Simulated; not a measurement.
# Simulated STM of Co(0001)-(2x1)-Sn surface alloy, part 4 of 4

What would an STM show on Co(0001)-(2x1)-Sn surface alloy at several biases?

Plane-wave DFT, PBE, built-in PAW (the session's first sound run).

So far, work function, upper face (eV): step 2 (relaxing the slab, PBE) 3.84; step 3 (images and spectra, PBE) 3.84; step 4 (another functional: hamiltonian.xc = "r2scan") 3.87; step 5 (another functional: hamiltonian.xc = "rpbe") 3.71.

### 6. A changed input

This step: plane-wave DFT, PBE, built-in PAW; Tersoff-Hamann images.

A run with a changed input: it repeats the earlier run that gave the images with kpoints.mp_grid.grid from [18, 30, 1] to [4, 7, 1]; its output block differs too.

The input, input.yaml:

```yaml
crystal:
  lattice:
    - [5.02, 0.0, 0.0]
    - [1.255, 2.1737237635, 0.0]
    - [0.0, 0.0, 23.61483]
  atoms:
    - { symbol: Co, position: [0.33333333, 0.66666667, 0.3599433068], spin: 1.7 }
    - { symbol: Co, position: [0.83333333, 0.66666667, 0.3599433068], spin: 1.7 }
    - { symbol: Co, position: [0.0, 0.0, 0.4461438003], spin: 1.7 }
    - { symbol: Co, position: [0.5, 0.0, 0.4461438003], spin: 1.7 }
    - { symbol: Co, position: [0.3396841162, 0.6601426391, 0.5309485793], spin: 1.7 }
    - { symbol: Co, position: [0.8306851767, 0.6691580267, 0.5309657752], spin: 1.7 }
    - { symbol: Co, position: [0.0020839737, -0.0021973818, 0.613540707], spin: 1.7 }
    - { symbol: Sn, position: [0.5006224244, -0.0007903907, 0.6426037806] }
magnetization:
  spin_polarized: true
kpoints:
  mp_grid: { grid: [4, 7, 1] }
hamiltonian:
  xc: pbe
scf:
  occupations: { method: fermi_dirac, width: 0.05 }
  convergence: { dr2_threshold: 1.0e-09 }
  n_extra_bands: 18
efield:
  axis: 3
  dipole_correction: true
  ramp_position: 0.97
  ramp_width: 0.06
output:
  band_densities: [{ e_range: [-0.7, 0] }, { e_range: [0, 0.7] }]
  write_potential: true
  write_density: true
  volumetric_format: npy
```

Launch:

```
$ dft run input.yaml --threads 4 --pin off --max-ram 12288MiB --backend cpu --events-out ev --progress --plain --runs-dir out
```

Numbers of over 12 decimals in the logs are rounded to 6 here.

Log:

```text
[...]
Crystal: 8 atoms, lattice volume = 257.687 Å³
Basis set: ecut = 420 eV, 5049 PW (Γ)
Bands: 85, of which v1, the nominal top of the filled ones, is band 67 counted from 1 (66 counted from 0)
Symmetry: 1 space group operations
k-points: 15 of 28 (time reversal used)
[...]
Starting moments: Σ|m| = 11.9 μB on 7 of 8 sites
[...]
SCF iter   1: F=—  HF=-41900.384739 eV  |F-HF|=—  |Δ(HF+E_count)|=         —  Δρ=4.58e-2 (↑1.59e-2 ↓4.58e-2)  dr2=1.61e1  dr2_m=1.64e0  M=12.003 μB ∫|m|=12.526 μB  β_m=1.00  ethr=3.10e-3  p=-0.000 e·Å  D=-2.55e-6 V/Å  ΔV_dip=0.00 eV  dr2_dipole=1.63e0  V_vac-E_F(+/−)=7.20/7.20 eV  ⟨swp⟩=10.6  Hψ=13461  notcnv=0  defer=36
[...]
SCF iter  19: F=-41904.213600 eV  HF=-41904.213600 eV  |F-HF|=1.53e-10  |Δ(HF+E_count)|=  6.55e-11  Δρ=1.39e-7 (↑5.03e-8 ↓1.39e-7)  dr2=1.27e-10  dr2_m=8.80e-12  M=11.363 μB ∫|m|=12.471 μB  ethr=1.00e-12  p=0.070 e·Å  D=4.89e-2 V/Å  ΔV_dip=-1.16 eV  dr2_dipole=9.73e-12  V_vac-E_F(+/−)=3.85/5.01 eV  ⟨swp⟩=12.0  Hψ=9140  notcnv=0
SCF 1 converged in 19 iterations: F = -41904.213600 eV  dr2 = 1.27e-10
[...]
SCF converged after 19 iterations
Magnetization: 11.3627 μB (72.1814 up, 60.8186 down)
Absolute magnetization: 12.4769 μB (∫|ρ↑−ρ↓|, with the PAW one-centre terms)
[...]
Per-site moments (μB) at R_I (Å): [(1.820583, 1.030734), (1.822719, 1.030734), (1.773085, 1.021144), (1.739195, 1.016317), (1.705563, 1.006888), (1.763539, 1.004712), (1.172025, 1.004712), (-0.00646445, 1.035375)]
Free energy (F): -41904.213600 eV
[...]
Internal energy: -41904.129202 eV  (E = F + TS)
E sigma→0 (E₀):  -41904.171401 eV
Entropy (-TS):   -0.084398 eV (-10.550 meV/atom)
Fermi energy:    4.025751 eV
Dipole field:    D = 0.048917 V/Å  (p = 0.069662 e·Å, saw-weighted, corrected)
Work function:   Φ+ = 3.8519 eV   Φ− = 5.0071 eV
[...]
--- Band table (eV; the first three rows and the last of 30) ---
  k-point 0 ↑: bands = [... 63 lower, 2.7892, 2.8160, 2.8908, 3.0049, 3.0732, 3.2408, 3.3120, 3.3490, ... 14 higher]
  k-point 1 ↑: bands = [... 63 lower, 2.6064, 2.6685, 2.7043, 2.8181, 2.8585, 3.0269, 3.1014, 3.2626, ... 14 higher]
  k-point 2 ↑: bands = [... 63 lower, 2.5975, 2.6564, 2.7504, 2.8054, 2.8905, 3.0980, 3.2265, 3.3425, ... 14 higher]
  k-point 14 ↓: bands = [... 63 lower, 4.6600, 4.7877, 4.8687, 4.9753, 5.0824, 5.1391, 5.2267, 5.6599, ... 14 higher]
--- Band densities, each state counted as filled ---
  window                                       electrons  max residual (eV)  cut levels
  e_range: [-0.7, 0]                 1.678571 + 5.250000             3.1e-6           0
  e_range: [0, 0.7]                  1.000000 + 5.178571             3.0e-4           0
```

Wall time 46 s (4 threads of Arm Neoverse V1, shared host); peak memory 1.2 GiB.

| quantity | this run | earlier run | difference |
| --- | --- | --- | --- |
| work function, upper face (eV) | 3.852 | 3.839 | 0.013 |
| work function, lower face (eV) | 5.007 | 5.000 | 0.0066 |
| dipole along the normal (e·Å) | 0.06966 | 0.07003 | -3.7e-4 |
| total moment (μB) | 11.36 | 11.27 | 0.097 |
| decay constant at -0.7 V (Å⁻¹) | 1.159 | 1.163 | -0.0041 |
| corrugation at -0.7 V, setpoint from 3 Å (Å) | 0.5700 | 0.5059 | 0.064 |
| corrugation at -0.7 V, setpoint from 3 Å, polarised tip (Å) | 0.7304 | 0.6376 | 0.093 |
| decay constant at +0.7 V (Å⁻¹) | 1.171 | 1.117 | 0.055 |
| corrugation at +0.7 V, setpoint from 3 Å (Å) | 0.6190 | 0.7639 | -0.14 |

What moves beyond 0.01 in its unit (for the dipole 0.5 % and 5e-5 e·Å, for corrugations under 0.1 Å a tenth of their size): corrugation at +0.7 V, setpoint from 3 Å (-0.145 Å), corrugation at -0.7 V, setpoint from 3 Å, polarised tip (+0.0928 Å), corrugation at -0.7 V, setpoint from 3 Å (+0.064 Å), decay constant at +0.7 V (+0.0547 Å⁻¹) and total moment (+0.0967 μB), among others.

The change shows in the results, which are not taken further.

### 7. The same run with other settings: kpoints.mp_grid.grid = [27, 45, 1]

Another changed input: it repeats the earlier run that gave the images with kpoints.mp_grid.grid from [18, 30, 1] to [27, 45, 1]; its output block differs too.

Changes to input.yaml since step 6:

```diff
@@ -17,3 +17,3 @@
 kpoints:
-  mp_grid: { grid: [4, 7, 1] }
+  mp_grid: { grid: [27, 45, 1] }
 hamiltonian:
```

Log:

```text
[...]
Crystal: 8 atoms, lattice volume = 257.687 Å³
Basis set: ecut = 420 eV, 5049 PW (Γ)
Bands: 85, of which v1, the nominal top of the filled ones, is band 67 counted from 1 (66 counted from 0)
Symmetry: 1 space group operations
k-points: 608 of 1215 (time reversal used)
[...]
Starting moments: Σ|m| = 11.9 μB on 7 of 8 sites
[...]
SCF iter   1: F=—  HF=-41900.365987 eV  |F-HF|=—  |Δ(HF+E_count)|=         —  Δρ=4.44e-2 (↑1.56e-2 ↓4.44e-2)  dr2=1.59e1  dr2_m=1.50e0  M=11.897 μB ∫|m|=12.405 μB  β_m=1.00  ethr=3.10e-3  p=-0.000 e·Å  D=-2.55e-6 V/Å  ΔV_dip=0.00 eV  dr2_dipole=1.69e0  V_vac-E_F(+/−)=7.19/7.19 eV  ⟨swp⟩=14.5  Hψ=577253  notcnv=0  defer=1968
[...]
SCF iter  20: F=-41904.258975 eV  HF=-41904.258975 eV  |F-HF|=1.82e-10  |Δ(HF+E_count)|=    0.00e0  Δρ=1.24e-7 (↑4.60e-8 ↓1.24e-7)  dr2=6.07e-11  dr2_m=5.18e-12  M=11.270 μB ∫|m|=12.412 μB  ethr=1.00e-12  p=0.070 e·Å  D=4.92e-2 V/Å  ΔV_dip=-1.16 eV  dr2_dipole=5.80e-12  V_vac-E_F(+/−)=3.84/5.00 eV  ⟨swp⟩=1.6  Hψ=218105  notcnv=0
SCF 1 converged in 20 iterations: F = -41904.258975 eV  dr2 = 6.07e-11
[...]
SCF converged after 20 iterations
the last check of whether an eigenvalue changes by more than its tolerance under the output density was not made (no_room)
Magnetization: 11.2701 μB (72.1351 up, 60.8649 down)
Absolute magnetization: 12.4173 μB (∫|ρ↑−ρ↓|, with the PAW one-centre terms)
[...]
Per-site moments (μB) at R_I (Å): [(1.819195, 1.030734), (1.823624, 1.030734), (1.748666, 1.021144), (1.718247, 1.016317), (1.691597, 1.006888), (1.730934, 1.004712), (1.192634, 1.004712), (-0.010202, 1.035375)]
Free energy (F): -41904.258975 eV
[...]
Internal energy: -41904.178954 eV  (E = F + TS)
E sigma→0 (E₀):  -41904.218964 eV
Entropy (-TS):   -0.080021 eV (-10.003 meV/atom)
Fermi energy:    4.033119 eV
Dipole field:    D = 0.049192 V/Å  (p = 0.070053 e·Å, saw-weighted, corrected)
Work function:   Φ+ = 3.8389 eV   Φ− = 5.0006 eV
[...]
--- Band table (eV; the first three rows and the last of 1216) ---
  k-point 0 ↑: bands = [... 63 lower, 2.7982, 2.8288, 2.9048, 3.0147, 3.0870, 3.2603, 3.3324, 3.3740, ... 14 higher]
  k-point 1 ↑: bands = [... 63 lower, 2.7916, 2.8257, 2.8862, 3.0027, 3.0703, 3.2514, 3.3040, 3.3446, ... 14 higher]
  k-point 2 ↑: bands = [... 63 lower, 2.7695, 2.8023, 2.8427, 2.9916, 3.0583, 3.1894, 3.2335, 3.3057, ... 14 higher]
  k-point 607 ↓: bands = [... 63 lower, 4.0684, 4.1249, 4.2668, 4.3272, 4.3698, 4.5490, 4.5697, 4.6780, ... 14 higher]
--- Band densities, each state counted as filled ---
  window                                       electrons  max residual (eV)  cut levels
  e_range: [-0.7, 0]                 1.878189 + 5.400823             3.7e-6           0
  e_range: [0, 0.7]                  0.900412 + 5.179424             4.9e-4           0
```

Elapsed: 38 min, on 4 threads; peak memory 11 GiB; 2.3 h of CPU time.

Numbers from this step:

```yaml
energy_at_zero_smearing: -41904.2190 eV
total_moment: 11.27 μB
site_moments: 1.819, 1.824, 1.749, 1.718, 1.692, 1.731, 1.193, -0.01020 μB
work_function_upper_face: 3.839 eV
work_function_lower_face: 5.001 eV
dipole_along_the_normal: 0.07005 e·Å
decay_constant_at_minus_0p7_v: 1.163 Å⁻¹
decay_constant_at_plus_0p7_v: 1.117 Å⁻¹
step_between_the_vacuum_levels: -1.162 eV
```

Tip height over the top atom over a1 and a2. Constant current at the density 2.322e-04 e/Å^3, sample bias -0.7 V.

Ten even steps from '_' (2.69 Å) to '@' (3.19 Å):
```
__..::--++##%%@@@@@@@@%%##**==::..__
__..::--++##%%@@@@@@@@%%##**==::..__
__..::--++##%%@@@@@@@@%%##**==::..__
__..::--++##%%@@@@@@@@%%##**==::..__
__..::--++**%%@@@@@@@@%%##**==::..__
____::--++##%%@@@@@@@@%%##**==::..__
____::--++##%%@@@@@@@@%%##**==::..__
____::--++##%%@@@@@@@@%%##**==::..__
____::--++##%%@@@@@@@@%%##**==::..__
____::--++##%%@@@@@@@@%%##++==::..__
____::==++##%%@@@@@@@@%%##++==::..__
____::==++##%%@@@@@@@@%%##++==::..__
____::==++##%%@@@@@@@@%%##++==::..__
____::--++##%%@@@@@@@@%%##++==::..__
__..::--++##%%@@@@@@@@%%##++==::..__
__..::--++##%%@@@@@@@@%%##++==::..__
__..::--++##%%@@@@@@@@%%##**==::..__
__..::--++##%%@@@@@@@@%%##**==::..__
```
Columns: a1 from 0 to 0.944; rows upwards: a2 from 0 to 0.944.

Tip height over the top atom over a1 and a2. Constant current at the density 2.506e-04 e/Å^3, sample bias -0.7 V, tip polarisation 0.4 along the up spin.

Values in Å, 12 rows by 16 columns, each cell a mean:
```
2.61 2.67 2.77 2.89 3.00 3.10 3.17 3.21 3.22 3.19 3.14 3.06 2.95 2.82 2.70 2.62
2.61 2.67 2.77 2.89 3.00 3.09 3.16 3.20 3.21 3.19 3.14 3.06 2.95 2.83 2.70 2.62
2.60 2.67 2.77 2.89 3.00 3.09 3.16 3.20 3.21 3.19 3.14 3.06 2.96 2.83 2.70 2.61
2.60 2.66 2.77 2.89 3.00 3.09 3.15 3.19 3.20 3.18 3.14 3.06 2.95 2.83 2.70 2.61
2.59 2.66 2.77 2.89 3.00 3.09 3.15 3.19 3.20 3.18 3.13 3.05 2.95 2.83 2.70 2.61
2.59 2.66 2.77 2.89 3.01 3.09 3.15 3.19 3.20 3.17 3.12 3.05 2.95 2.82 2.70 2.61
2.59 2.66 2.77 2.90 3.01 3.10 3.16 3.19 3.20 3.17 3.12 3.04 2.94 2.82 2.70 2.61
2.59 2.66 2.77 2.90 3.01 3.10 3.16 3.20 3.20 3.17 3.12 3.04 2.94 2.82 2.70 2.61
2.60 2.66 2.77 2.90 3.01 3.11 3.17 3.20 3.21 3.18 3.12 3.04 2.93 2.81 2.70 2.62
2.60 2.66 2.77 2.90 3.01 3.11 3.17 3.21 3.21 3.18 3.13 3.04 2.93 2.81 2.70 2.62
2.61 2.67 2.77 2.90 3.01 3.11 3.17 3.21 3.22 3.19 3.13 3.05 2.94 2.81 2.70 2.62
2.61 2.67 2.77 2.89 3.01 3.10 3.17 3.21 3.22 3.19 3.14 3.05 2.94 2.82 2.70 2.62
```
Columns: a1 from 0 to 0.944; rows upwards: a2 from 0 to 0.944.

Tip height over the top atom over a1 and a2. Constant current at the density 2.667e-04 e/Å^3, sample bias +0.7 V.

Values in Å, 12 rows by 16 columns, each cell a mean:
```
2.54 2.58 2.69 2.83 2.97 3.09 3.18 3.23 3.25 3.24 3.19 3.10 2.98 2.83 2.68 2.57
2.53 2.58 2.69 2.82 2.96 3.07 3.16 3.22 3.25 3.23 3.19 3.11 2.99 2.84 2.69 2.57
2.52 2.58 2.69 2.82 2.95 3.06 3.15 3.20 3.23 3.22 3.18 3.11 3.00 2.85 2.69 2.57
2.52 2.58 2.70 2.83 2.95 3.06 3.14 3.19 3.22 3.21 3.17 3.10 2.99 2.85 2.70 2.56
2.51 2.58 2.71 2.84 2.96 3.06 3.13 3.18 3.20 3.19 3.15 3.08 2.98 2.85 2.70 2.56
2.51 2.58 2.71 2.86 2.98 3.07 3.14 3.18 3.19 3.18 3.14 3.07 2.97 2.84 2.69 2.56
2.51 2.58 2.72 2.87 3.00 3.09 3.16 3.19 3.20 3.17 3.13 3.05 2.95 2.83 2.69 2.56
2.51 2.58 2.72 2.87 3.01 3.11 3.17 3.21 3.21 3.18 3.12 3.04 2.94 2.82 2.68 2.56
2.52 2.58 2.72 2.87 3.01 3.12 3.19 3.22 3.23 3.19 3.13 3.04 2.93 2.81 2.67 2.57
2.53 2.58 2.71 2.87 3.01 3.12 3.20 3.24 3.24 3.21 3.15 3.05 2.94 2.80 2.67 2.57
2.54 2.58 2.70 2.86 3.00 3.12 3.20 3.24 3.25 3.22 3.16 3.07 2.95 2.81 2.67 2.57
2.54 2.58 2.70 2.84 2.99 3.11 3.19 3.24 3.26 3.23 3.18 3.09 2.96 2.82 2.67 2.57
```
Columns: a1 from 0 to 0.944; rows upwards: a2 from 0 to 0.944.

Tip height over the top atom over a1 and a2. Constant current at the density 2.663e-04 e/Å^3, sample bias +0.7 V, tip polarisation 0.4 along the up spin.

Values in Å, 12 rows by 16 columns, each cell a mean:
```
2.51 2.57 2.68 2.83 2.97 3.09 3.18 3.23 3.26 3.24 3.19 3.10 2.98 2.83 2.67 2.55
2.51 2.57 2.68 2.82 2.95 3.07 3.16 3.22 3.25 3.24 3.19 3.11 2.99 2.85 2.69 2.56
2.51 2.57 2.69 2.82 2.95 3.05 3.14 3.20 3.23 3.22 3.18 3.11 3.00 2.86 2.70 2.56
2.52 2.58 2.70 2.83 2.95 3.05 3.13 3.18 3.21 3.20 3.17 3.10 3.00 2.86 2.71 2.57
2.52 2.58 2.71 2.85 2.96 3.06 3.13 3.17 3.19 3.18 3.15 3.08 2.99 2.86 2.71 2.57
2.52 2.59 2.72 2.86 2.98 3.07 3.13 3.17 3.18 3.17 3.13 3.06 2.97 2.85 2.70 2.57
2.52 2.59 2.73 2.88 3.00 3.09 3.15 3.18 3.19 3.16 3.12 3.04 2.95 2.83 2.69 2.57
2.52 2.59 2.73 2.89 3.02 3.11 3.17 3.20 3.20 3.17 3.11 3.03 2.93 2.81 2.68 2.56
2.52 2.59 2.73 2.89 3.02 3.12 3.19 3.22 3.22 3.19 3.12 3.03 2.92 2.79 2.66 2.55
2.51 2.58 2.72 2.88 3.02 3.13 3.20 3.24 3.24 3.20 3.14 3.04 2.92 2.79 2.65 2.55
2.51 2.57 2.70 2.86 3.01 3.12 3.20 3.24 3.25 3.22 3.16 3.07 2.94 2.79 2.65 2.55
2.51 2.57 2.69 2.85 2.99 3.11 3.19 3.24 3.26 3.23 3.18 3.08 2.96 2.81 2.66 2.55
```
Columns: a1 from 0 to 0.944; rows upwards: a2 from 0 to 0.944.

| quantity | this run | earlier run | difference |
| --- | --- | --- | --- |
| work function, upper face (eV) | 3.839 | 3.839 | -2.7e-4 |
| work function, lower face (eV) | 5.001 | 5.000 | 1.1e-4 |
| dipole along the normal (e·Å) | 0.07005 | 0.07003 | 2.3e-5 |
| total moment (μB) | 11.27 | 11.27 | 0.0041 |
| decay constant at -0.7 V (Å⁻¹) | 1.163 | 1.163 | -5.4e-5 |
| corrugation at -0.7 V, setpoint from 3 Å (Å) | 0.5070 | 0.5059 | 0.0010 |
| corrugation at -0.7 V, setpoint from 3 Å, polarised tip (Å) | 0.6392 | 0.6376 | 0.0016 |
| decay constant at +0.7 V (Å⁻¹) | 1.117 | 1.117 | 4.9e-5 |
| corrugation at +0.7 V, setpoint from 3 Å (Å) | 0.7572 | 0.7639 | -0.0067 |

Nothing in the table moves by 0.01 in its unit (for the dipole 0.5 % and 5e-5 e·Å). The run took 20 SCF cycles against 23.

### 8. Outcome

| Property | Result |
| --- | --- |
| work function | 3.84 eV |
| filled states, sample bias -0.2 V, setpoint the mean density at 3 Å | corrugation 0.45 Å, highest over Sn |
| filled states, sample bias -0.2 V, setpoint the mean density at 5 Å | corrugation 0.21 Å, highest 1.1 Å off the nearest upper atom (Sn) |
| filled states, sample bias -0.7 V, setpoint the mean density at 3 Å | corrugation 0.51 Å, highest over Sn |
| filled states, sample bias -0.7 V, setpoint the mean density at 5 Å | corrugation 0.25 Å, highest over Sn |
| filled states, sample bias -1.5 V, setpoint the mean density at 3 Å | corrugation 0.41 Å, highest over Sn |
| filled states, sample bias -1.5 V, setpoint the mean density at 5 Å | corrugation 0.21 Å, highest over Sn |
| empty states, sample bias +0.2 V, setpoint the mean density at 3 Å | corrugation 0.56 Å, highest over Sn |
| empty states, sample bias +0.2 V, setpoint the mean density at 5 Å | corrugation 0.27 Å, highest over Sn |
| empty states, sample bias +0.7 V, setpoint the mean density at 3 Å | corrugation 0.76 Å, highest over Sn |
| empty states, sample bias +0.7 V, setpoint the mean density at 5 Å | corrugation 0.40 Å, highest over Sn |
| empty states, sample bias +1.5 V, setpoint the mean density at 3 Å | corrugation 0.84 Å, highest over Sn |
| empty states, sample bias +1.5 V, setpoint the mean density at 5 Å | corrugation 0.36 Å, highest over Sn |

The bright spots lie over Sn or, by bias and height, over a site between the upper atoms in the filled states and over Sn in the empty states, with corrugations from 0.21 to 0.84 Å. Between 3 and 5 Å the density falls as exp(−2κz) with κ from 1.03 to 1.19 Å⁻¹, so the current drops by a factor of 7.8 to 11 per ångström. A spin-polarised tip changes the corrugation; over all biases run the largest change is from 0.51 to 0.64 Å. The Tersoff-Hamann model takes an s-wave tip and leaves out forces between tip and sample. The in-plane cell was held at the value typed in, not relaxed. The magnetic order is the one reached from the typed start; other orders were not compared. Spin-orbit coupling is left out, which matters for the bands of elements this heavy.

[Logs are printed without paths, hosts, clocks, repeated set-up lines and the standing remarks that a program may print on its own settings, such as how far it seeks lower states.]

[Hosts, paths, dates, database ids (printed as entryN), source tags and the programs' standing remarks are cut or masked in the printed files.]
